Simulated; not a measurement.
## The 1T-NiSe2 bilayer (AA) under a gate

How does the 1T-NiSe2 bilayer (AA) take up charge from its gate?

Main program and level: unnamed code; plane-wave DFT, PBE-D3(BJ), built-in PAW.

## Step 1: The starting structure

The cell holds 6 atoms: 4 Se and 2 Ni. Its edges and angles: a = 3.550 Å, b = 3.550 Å, c = 46.183 Å, α = 90.0°, β = 90.0°, γ = 120.0°. Regions: layer 1: 1T-NiSe2, 3 atoms (2 Se and 1 Ni); layer 2: 1T-NiSe2, 3 atoms (2 Se and 1 Ni). Vacuum lies along c.

## Step 2: Relaxing the slab

The starting cell is a guess, so the in-plane lattice and the atoms are relaxed first, with the slab cut off from its images along the normal.

Contents of input.yaml:

```yaml
crystal:
  lattice:
    - [3.55, 0.0, 0.0]
    - [-1.775, 3.0743901834, 0.0]
    - [0.0, 0.0, 46.1829680623]
  atoms:
    - { symbol: Se, position: [0.6666666667, 0.3333333333, 0.4179029805] }
    - { symbol: Ni, position: [0.0, 0.0, 0.442170412] }
    - { symbol: Se, position: [0.3333333333, 0.6666666667, 0.4664378435] }
    - { symbol: Se, position: [0.6666666667, 0.3333333333, 0.5335621565] }
    - { symbol: Ni, position: [0.0, 0.0, 0.557829588] }
    - { symbol: Se, position: [0.3333333333, 0.6666666667, 0.5820970195] }
  periodic: [true, true, false]
kpoints:
  mp_grid: { grid: [12, 12, 1] }
hamiltonian:
  xc: pbe
  dispersion: d3bj
scf:
  occupations: { method: fermi_dirac, width: 0.05 }
  convergence: { dr2_threshold: 1.0e-09 }
relax:
  f_tol: 0.004
  max_steps: 90
  cell: {}
output:
  write_potential: true
  write_density: true
  volumetric_format: npy
```

Started as:

```bash
$ dft run input.yaml --threads 4 --pin off --max-ram 16384MiB --backend cpu --events-out ev --progress --plain --runs-dir out
```

Numbers of over 12 decimals in the logs are rounded to 6 here.

Log:

```text
Warning: relax.cell: scf.convergence.dr2_threshold = 1e-9 eV is looser than the 1.94073785043e-10 eV advised for a relaxation that steers and ends on the stress (1e-10 eV for each atom of the cell: 6, times the square of relax.cell.stress_2d_tol = 0.05 N/m over 17.6 Å (the atoms' height at the walk's start and 5 Å past either face), 2.844e-2 GPa, over a crystal's default 0.05). What an SCF threshold leaves in a stress goes as its square root, and in the free energy as the threshold itself, and one threshold admits the most on a small cell: [figures from the program's tests cut] Set scf.convergence.dr2_threshold to 1.94073785043e-10 eV or tighter. [rest of the remark cut]
Engine: dft, aarch64-unknown-linux-gnu
Pseudopotentials: kind: paw
Pseudopotential: Se, paw, valence charge 16, recommended cutoff 420 eV (normal), Se.paw
Pseudopotential: Ni, paw, valence charge 18, recommended cutoff 420 eV (normal), Ni.paw
Functional definition: PBE
  parameter kappa = 0.804
  parameter beta = 0.066725
  exchange = pbe_x(kappa = kappa, mu = beta*pi^2/3)
  correlation = pbe_c(beta = beta)
Crystal: 6 atoms, lattice volume = 504.045 Å³
Basis set: ecut = 420 eV, 9713 PW (Γ), exchange–correlation on 48×48×640 points (8 copies of the dense FFT grid, shifted against one another)
Bands: 60, of which v1, the nominal top of the filled ones, is band 50 counted from 1 (49 counted from 0)
Symmetry: 12 space group operations
Space group: P-3m1 (ITA 164), of the structure as read, at distance tolerance 8.0e-5 Å
k-points: 19 of 144
Non-local potential: Se, projectors of the file, l = 0: 2, l = 1: 2, l = 2: 3, l = 3: 1
Non-local potential: Ni, projectors of the file, l = 0: 3, l = 1: 2, l = 2: 3, l = 3: 1
PAW form: soft (Blöchl's): semilocal exchange-correlation on the pseudo side does not see the compensation charge
PAW one-centre angular grid: Se, 590 points (default); XC on 64 Gauss nodes
PAW one-centre angular grid: Ni, 590 points (default); XC on 64 Gauss nodes
Initial density: superposition of atomic densities (neutral atoms: chi_scale 0, normalization atom), corrected by the library's trained network
Initial wavefunctions: pseudopotential atomic-orbital guess
Functional: x = pbe(κ = 0.804, μ = 0.219515), c = pbe(β = 0.066725)
SCF iter   1: F=—  HF=-33558.909314 eV  |F-HF|=—  |Δ(HF+E_count)|=         —  Δρ=2.96e-3  dr2=3.74e-2  ethr=1.77e-3  ⟨swp⟩=14.3  Hψ=6206  notcnv=0  defer=18
preconditioner: auto → LDOS  [metal: Δε(μ)=0.040 eV  Ē_g=9.156 eV  σ=0.050 eV  W_gap=0.20  n_scr=60 (ndim 8)  ℏωp=11.0 eV  f_vac=0.761  D(μ)=2.33/eV (n_scr^D=12)  β→1.0]
SCF iter   2: F=—  HF=-33558.898693 eV  |F-HF|=—  |Δ(HF+E_count)|=   1.06e-2  Δρ=3.58e-3  dr2=4.49e-2  ethr=3.74e-5  ⟨swp⟩=3.8  Hψ=3091  notcnv=0  defer=34
SCF iter   3: F=—  HF=-33558.896714 eV  |F-HF|=—  |Δ(HF+E_count)|=   1.98e-3  Δρ=1.24e-3  dr2=5.09e-3  ethr=3.74e-5  ⟨swp⟩=3.1  Hψ=1781  notcnv=0  defer=34
SCF iter   4: F=—  HF=-33558.896249 eV  |F-HF|=—  |Δ(HF+E_count)|=   4.65e-4  Δρ=6.73e-5  dr2=3.57e-5  ethr=5.09e-6  ⟨swp⟩=3.1  Hψ=1826  notcnv=0  defer=34
SCF iter   5: F=—  HF=-33558.896268 eV  |F-HF|=—  |Δ(HF+E_count)|=   1.86e-5  Δρ=1.74e-5  dr2=3.42e-6  ethr=3.57e-8  ⟨swp⟩=3.4  Hψ=2018  notcnv=0  defer=34
SCF iter   6: F=—  HF=-33558.896322 eV  |F-HF|=—  |Δ(HF+E_count)|=   5.46e-5  Δρ=2.68e-5  dr2=2.40e-6  ethr=3.42e-9  ⟨swp⟩=3.1  Hψ=2473  notcnv=0  defer=34
SCF iter   7: F=—  HF=-33558.896322 eV  |F-HF|=—  |Δ(HF+E_count)|=   4.91e-8  Δρ=5.56e-6  dr2=1.25e-7  ethr=2.40e-9  ⟨swp⟩=2.6  Hψ=1765  notcnv=0  defer=34
SCF iter   8: F=—  HF=-33558.896323 eV  |F-HF|=—  |Δ(HF+E_count)|=   3.14e-7  Δρ=9.18e-7  dr2=5.93e-9  ethr=1.25e-10  ⟨swp⟩=2.7  Hψ=1917  notcnv=0  defer=34
SCF iter   9: F=—  HF=-33558.896323 eV  |F-HF|=—  |Δ(HF+E_count)|=   1.10e-7  Δρ=1.02e-6  dr2=4.08e-9  ethr=1.00e-12  ⟨swp⟩=12.1  Hψ=9000  notcnv=0
SCF iter  10: F=-33558.896323 eV  HF=-33558.896323 eV  |F-HF|=9.64e-9  |Δ(HF+E_count)|=   8.08e-9  Δρ=2.43e-7  dr2=1.85e-10  ethr=1.00e-12  ⟨swp⟩=9.0  Hψ=7627  notcnv=0
SCF 1 converged in 10 iterations: F = -33558.896323 eV  dr2 = 1.85e-10
  greatest PAW one-centre occupation: 1.000 electrons in one spin orbital (limit 2), on the Ni atom at site 4 (counted from 0), in its partial waves of l = 1
relax step   1: F+E_penalty+E_count = -33558.89632261 eV  Δ(F+E_penalty+E_count) = +0.000e0 eV  max|allowed force component| = 1.327e0 eV/Å  Δτ_max = 0.0000 Å  P = +4.149 N/m  Ω = 504.045 Å³  fix = [c, alpha, beta]  reactions: c +0.000 N/m  (10 SCF iters, accepted)
Crystal: 6 atoms, lattice volume = 492.691 Å³
Basis set: ecut = 420 eV, 9569 PW (Γ), exchange–correlation on 48×48×640 points (8 copies of the dense FFT grid, shifted against one another)
Initial density: handed on by an earlier stage of this run
Initial wavefunctions: those handed on with the density
iter 1 solved again at ethr=7.65e-5 eV; its pass at ethr=3.10e-3 eV (dr2=7.65e-2 eV) is discarded
SCF iter   1: F=—  HF=-33559.229178 eV  |F-HF|=—  |Δ(HF+E_count)|=         —  Δρ=8.69e-3  dr2=7.79e-2  ethr=7.65e-5  ⟨swp⟩=4.2  Hψ=6817  notcnv=0
preconditioner: auto → LDOS  [metal: Δε(μ)=0.028 eV  Ē_g=8.987 eV  σ=0.050 eV  W_gap=0.14  n_scr=60 (ndim 8)  ℏωp=11.1 eV  f_vac=0.758  D(μ)=2.67/eV (n_scr^D=14)  β→1.0]
SCF iter   2: F=—  HF=-33559.255471 eV  |F-HF|=—  |Δ(HF+E_count)|=   2.63e-2  Δρ=1.97e-3  dr2=2.11e-2  ethr=7.65e-5  ⟨swp⟩=3.7  Hψ=2698  notcnv=0
SCF iter   3: F=—  HF=-33559.251911 eV  |F-HF|=—  |Δ(HF+E_count)|=   3.56e-3  Δρ=9.80e-4  dr2=3.78e-3  ethr=2.11e-5  ⟨swp⟩=3.7  Hψ=2841  notcnv=0  defer=7
SCF iter   4: F=—  HF=-33559.251086 eV  |F-HF|=—  |Δ(HF+E_count)|=   8.25e-4  Δρ=4.41e-4  dr2=6.91e-4  ethr=3.78e-6  ⟨swp⟩=3.3  Hψ=2393  notcnv=0  defer=10
SCF iter   5: F=—  HF=-33559.251055 eV  |F-HF|=—  |Δ(HF+E_count)|=   3.17e-5  Δρ=1.31e-4  dr2=5.55e-5  ethr=6.91e-7  ⟨swp⟩=1.9  Hψ=1531  notcnv=0  defer=10
SCF iter   6: F=—  HF=-33559.251095 eV  |F-HF|=—  |Δ(HF+E_count)|=   4.04e-5  Δρ=4.43e-5  dr2=6.88e-6  ethr=5.55e-8  ⟨swp⟩=2.4  Hψ=1766  notcnv=0  defer=10
SCF iter   7: F=—  HF=-33559.251159 eV  |F-HF|=—  |Δ(HF+E_count)|=   6.41e-5  Δρ=6.90e-6  dr2=2.43e-7  ethr=6.88e-9  ⟨swp⟩=2.6  Hψ=1662  notcnv=0  defer=11
SCF iter   8: F=—  HF=-33559.251160 eV  |F-HF|=—  |Δ(HF+E_count)|=   1.04e-6  Δρ=5.48e-6  dr2=1.03e-7  ethr=2.43e-10  ⟨swp⟩=3.0  Hψ=2063  notcnv=0  defer=11
SCF iter   9: F=—  HF=-33559.251160 eV  |F-HF|=—  |Δ(HF+E_count)|=   4.89e-8  Δρ=1.73e-6  dr2=1.10e-8  ethr=1.03e-10  ⟨swp⟩=2.0  Hψ=1605  notcnv=0  defer=12
[...]
SCF iter   8: F=—  HF=-33559.314991 eV  |F-HF|=—  |Δ(HF+E_count)|=   8.21e-6  Δρ=5.52e-6  dr2=1.18e-7  ethr=4.64e-10  ⟨swp⟩=2.9  Hψ=1900  notcnv=0  defer=37
SCF iter   9: F=—  HF=-33559.314990 eV  |F-HF|=—  |Δ(HF+E_count)|=   5.66e-7  Δρ=7.60e-7  dr2=1.70e-9  ethr=1.18e-10  ⟨swp⟩=3.0  Hψ=1976  notcnv=0  defer=37
SCF iter  10: F=—  HF=-33559.314990 eV  |F-HF|=—  |Δ(HF+E_count)|=   1.43e-7  Δρ=7.33e-7  dr2=1.79e-9  ethr=1.00e-12  ⟨swp⟩=11.7  Hψ=8641  notcnv=0
SCF iter  11: F=-33559.314990 eV  HF=-33559.314990 eV  |F-HF|=1.67e-10  |Δ(HF+E_count)|=   1.54e-8  Δρ=5.22e-7  dr2=8.58e-10  ethr=1.00e-12  ⟨swp⟩=7.9  Hψ=6834  notcnv=0
SCF 3 converged in 11 iterations: F = -33559.314990 eV  dr2 = 8.58e-10
relax step   3: F+E_penalty+E_count = -33559.31499030 eV  Δ(F+E_penalty+E_count) = -6.383e-2 eV  max|allowed force component| = 1.148e-1 eV/Å  Δτ_max = 0.1939 Å  P = +0.529 N/m  Ω = 491.745 Å³  energy of the carried Pulay correction = +4.259e-4 eV  fix = [c, alpha, beta]  reactions: c +0.000 N/m  (11 SCF iters, accepted)
[...]
relax step   4: F+E_penalty+E_count = -33559.31917661 eV  Δ(F+E_penalty+E_count) = -4.186e-3 eV  max|allowed force component| = 3.798e-2 eV/Å  Δτ_max = 0.0160 Å  P = +0.229 N/m  Ω = 495.125 Å³  energy of the carried Pulay correction = +3.078e-4 eV  fix = [c, alpha, beta]  reactions: c +0.000 N/m  (8 SCF iters, accepted)
[...]
relax step   5: F+E_penalty+E_count = -33559.31999341 eV  Δ(F+E_penalty+E_count) = -8.168e-4 eV  max|allowed force component| = 8.845e-3 eV/Å  Δτ_max = 0.0242 Å  P = -0.046 N/m  Ω = 498.312 Å³  energy of the carried Pulay correction = +1.972e-4 eV  fix = [c, alpha, beta]  reactions: c -0.000 N/m  (8 SCF iters, accepted)
[...]
relax step   6: F+E_penalty+E_count = -33559.32006809 eV  Δ(F+E_penalty+E_count) = -7.469e-5 eV  max|allowed force component| = 1.454e-3 eV/Å  Δτ_max = 0.0051 Å  P = -0.001 N/m  Ω = 497.696 Å³  energy of the carried Pulay correction = +2.185e-4 eV  fix = [c, alpha, beta]  reactions: c -0.000 N/m  (7 SCF iters, accepted)
Initial wavefunctions: pseudopotential atomic-orbital guess (no wavefunctions were taken with the density)
iter 1 solved again at ethr=1.42e-6 eV; its pass at ethr=3.10e-3 eV (dr2=1.42e-3 eV) is discarded
SCF iter   1: F=—  HF=-33559.319837 eV  |F-HF|=—  |Δ(HF+E_count)|=         —  Δρ=7.46e-6  dr2=1.01e-7  ethr=1.42e-6  ⟨swp⟩=5.4  Hψ=10147  notcnv=0
eigensolver tolerance schedule: the retry pair's looser diagonalisation over-reported the residual by 14064.49 of it (diagonalisation noise at an unbounded share of the residual, at the tolerance the schedule requests for it); recorded, not acted on — ethr = c·dr2/N_el stays at c = 1.0e-1
preconditioner: auto → LDOS  [metal: Δε(μ)=0.023 eV  Ē_g=9.072 eV  σ=0.050 eV  W_gap=0.12  n_scr=60 (ndim 8)  ℏωp=11.0 eV  f_vac=0.767  D(μ)=2.88/eV (n_scr^D=14)  β→1.0]
SCF iter   2: F=—  HF=-33559.319877 eV  |F-HF|=—  |Δ(HF+E_count)|=   3.98e-5  Δρ=4.27e-5  dr2=5.46e-6  ethr=1.01e-10  ⟨swp⟩=5.6  Hψ=4189  notcnv=0
SCF iter   3: F=—  HF=-33559.319875 eV  |F-HF|=—  |Δ(HF+E_count)|=   1.26e-6  Δρ=1.28e-5  dr2=5.22e-7  ethr=1.01e-10  ⟨swp⟩=2.9  Hψ=2505  notcnv=0
SCF iter   4: F=—  HF=-33559.319876 eV  |F-HF|=—  |Δ(HF+E_count)|=   4.85e-7  Δρ=4.68e-6  dr2=7.10e-8  ethr=1.01e-10  ⟨swp⟩=2.7  Hψ=2243  notcnv=0
iter 5 met the thresholds in force, and the SCF goes on: an eigenvalue changes by 6.47 meV, over its tolerance of 1.13 meV (output.eigenvalues, Limitations)
SCF iter   5: F=-33559.319876 eV  HF=-33559.319876 eV  |F-HF|=4.74e-8  |Δ(HF+E_count)|=   4.98e-9  Δρ=2.55e-7  dr2=3.42e-10  ethr=1.00e-12  ⟨swp⟩=16.1  Hψ=10683  notcnv=0
SCF iter   6: F=-33559.319876 eV  HF=-33559.319876 eV  |F-HF|=8.15e-9  |Δ(HF+E_count)|=   3.86e-8  Δρ=6.16e-8  dr2=8.29e-12  ethr=1.00e-12  ⟨swp⟩=9.6  Hψ=7920  notcnv=0
SCF 7 converged in 6 iterations: F = -33559.319876 eV  dr2 = 8.29e-12
relax step   7: F+E_penalty+E_count = -33559.31987593 eV  Δ(F+E_penalty+E_count) = +1.922e-4 eV  max|allowed force component| = 1.410e-3 eV/Å  Δτ_max = 0.0000 Å  P = -0.002 N/m  Ω = 497.696 Å³  fix = [c, alpha, beta]  reactions: c -0.000 N/m  stress off target by 2.07e-3 N/m on what of the cell is left free  SCF on the basis re-selected at this cell (its energy is not comparable with the rows above)  (6 SCF iters)
basis re-selected at this cell: Δ(F+E_penalty+E_count) = +1.922e-4 eV, ΔP = -0.001 N/m vs the last step (what re-selecting the basis moved, of the pressure what is left beyond the Pulay correction that the steps carried, after the strain that the cell walked since its last selection, with what the two solves' SCF thresholds leave and, on support functions, any second-order correction that the steps lacked; it is no m [...]
SCF converged after 6 iterations
an eigenvalue changed by more than its tolerance at an iteration that met the thresholds in force, so the SCF went on 1 time: the last check found none over its tolerance
Free energy (F): -33559.319876 eV
Harris-Foulkes:  -33559.319876 eV  (|F-HF|=8.15e-9)
Internal energy: -33559.296416 eV  (E = F + TS)
E sigma→0 (E₀):  -33559.308146 eV
Entropy (-TS):   -0.023460 eV (-3.910 meV/atom)
Fermi energy:    -5.064774 eV
--- Per-component energies (eV) ---
  E_band       = -3834.530812
  E_kinetic    = 1038.418396
  E_local      = -733151.258429  (includes V_loc(G=0)·N_el)
  E_nonlocal   = -1110.018132
  E_hartree    = 365088.314792
  E_xc         = -586.575875
  E_vxc        = -611.758122  (∫ρ·V_xc dr)
  E_paw        = -10905.617084  (= ΣΔE_a)
  E_vpaw       = -176.543575  (= ΣTr[D̂ρ^β])
  E_aug_tail   = -0.001275  (compensation charges beyond the density's cutoff)
  E_ewald      = 346069.503881
  E_disp       = -2.062690  (pairwise vdW)
  E_smearing   = -0.023460  (= −TS)
  E_closure    = 0.000000  (closes the sum)
  Σ components = -33559.319876   (vs F -33559.319876, Δ=0.00e0)
--- Forces (eV/Å), atoms counted from 1 ---
  atom   1  Se     0.00000000     0.00000000     0.00068963
  atom   2  Ni     0.00000000    -0.00000000     0.00068193
  atom   3  Se     0.00000000    -0.00000000    -0.00141030
  atom   4  Se     0.00000000     0.00000000     0.00141030
  atom   5  Ni    -0.00000000     0.00000000    -0.00068193
  atom   6  Se    -0.00000000     0.00000000    -0.00068963
  max |Σ_I F_I| component: 2.31e-18 eV/Å
--- 2D stress c σ (N/m, compression-positive) ---
       -0.002068      -0.000000      -0.000000
        0.000000      -0.002068      -0.000000
       -0.000000      -0.000000      -0.000000
  P = ½ c Tr σ = -0.0021 N/m
--- Band table (eV; the first three rows and the last of 19) ---
  k-point 0: bands = [... 46 lower, -5.4218, -5.0605, -5.0605, -4.3456, -3.7347, -3.7347, -3.3758, -3.3758, ... 6 higher]
  k-point 1: bands = [... 46 lower, -5.5429, -5.4525, -5.1510, -4.3382, -3.9556, -3.7993, -3.7320, -3.3875, ... 6 higher]
  k-point 2: bands = [... 46 lower, -5.8568, -5.7601, -5.4400, -5.2084, -4.5212, -3.9234, -3.7421, -3.3991, ... 6 higher]
  k-point 18: bands = [... 46 lower, -6.8293, -6.8293, -6.5920, -6.5920, -5.0167, -5.0167, -3.7485, -3.7485, ... 6 higher]
  the weakly bound empty levels are not read free of the cell's end (no_gap_told)
--- Relaxed structure (6 steps of the walk, 6 accepted, 1 SCFs on fresh bases) ---
  F+E_penalty+E_count = -33559.31987593 eV   max|allowed force component| = 1.410e-3 eV/Å   (the final SCF, on the basis selected at the relaxed cell)
  cell:  # Å, volume = 497.6963 Å³
    - [3.527573, 0, 0]
    - [-1.763786, 3.054968, 0]
    - [0, 0, 46.1829680623]
  atoms:
    - { symbol: Se, position: [0.666667, 0.333333, 0.421174] }
    - { symbol: Ni, position: [1.7257419260435911e-18, 3.4514838520871822e-18, 0.448379] }
    - { symbol: Se, position: [0.333333, 0.666667, 0.474771] }
    - { symbol: Se, position: [0.666667, 0.333333, 0.525229] }
    - { symbol: Ni, position: [-1.725741926043591e-18, -3.4514838520871822e-18, 0.551621] }
    - { symbol: Se, position: [0.333333, 0.666667, 0.578826] }
```

Run time: 67 s. Hardware: 4 threads of Arm Neoverse V1, shared host; peak memory 1.3 GiB.

This run has no spin polarisation, although Ni can carry a moment.

Step by step:

```csv
step,energy less that of the first step (eV),largest force component (eV/Å),volume (Å³)
1,0.0000,1.3267,504.04
2,-0.3548,0.2203,492.69
3,-0.4187,0.1148,491.74
4,-0.4229,0.0380,495.12
5,-0.4237,0.0088,498.31
6,-0.4237,0.0015,497.70
7*,-0.4236,0.0014,497.70
```

Relaxation steps marked * repeat the geometry before them on a plane-wave basis chosen anew for their cell, so energy and pressure can jump there.

The run keeps the 12 symmetry operations that it works with, so distortions that break them were not tested.

```csv
cell as run,before,after,change
a (Å),3.550,3.528,-0.6 %
b (Å),3.550,3.528,-0.6 %
```

The atoms that moved most (Å, along periodic axes as changes of fractional coordinates times the final cell, across vacuum about the mean position):

```csv
atom,dx,dy,dz,length
Se3,0.000,0.000,0.385,0.385
Se4,0.000,0.000,-0.385,0.385
Ni5,0.000,0.000,-0.287,0.287
Ni2,0.000,0.000,0.287,0.287
Se6,0.000,0.000,-0.151,0.151
Se1,0.000,0.000,0.151,0.151
```

The relaxed structure:

```cif
data_structure
_symmetry_space_group_name_H-M 'P 1'
_symmetry_Int_Tables_number 1
_cell_length_a 3.5276
_cell_length_b 3.5276
_cell_length_c 46.1830
_cell_angle_alpha 90.000
_cell_angle_beta 90.000
_cell_angle_gamma 120.000
_cell_volume 497.70
loop_
_atom_site_label
_atom_site_type_symbol
_atom_site_fract_x
_atom_site_fract_y
_atom_site_fract_z
_atom_site_occupancy
Se1 Se 0.66667 0.33333 0.42117 1
Ni2 Ni 0.00000 0.00000 0.44838 1
Se3 Se 0.33333 0.66667 0.47477 1
Se4 Se 0.66667 0.33333 0.52523 1
Ni5 Ni 0.00000 0.00000 0.55162 1
Se6 Se 0.33333 0.66667 0.57883 1
```

Numbers from this step:

- energy at zero smearing: -33559.3081 eV

The lattice constant a goes from 3.550 to 3.528 Å.

(Continued in part 2 of 3.)

[Logs are printed without paths, hosts, clocks, repeated set-up lines and the standing remarks that a program may print on its own settings, such as how far it seeks lower states.]

[Hosts, paths, dates, database ids (printed as entryN), source tags and the programs' standing remarks are cut or masked in the printed files.]

[Maps of the electrostatic potential energy from the program leave out the sawtooth potential of an applied field or a dipole correction, so their vacuum need not be flat; planar profiles and work functions include it.]
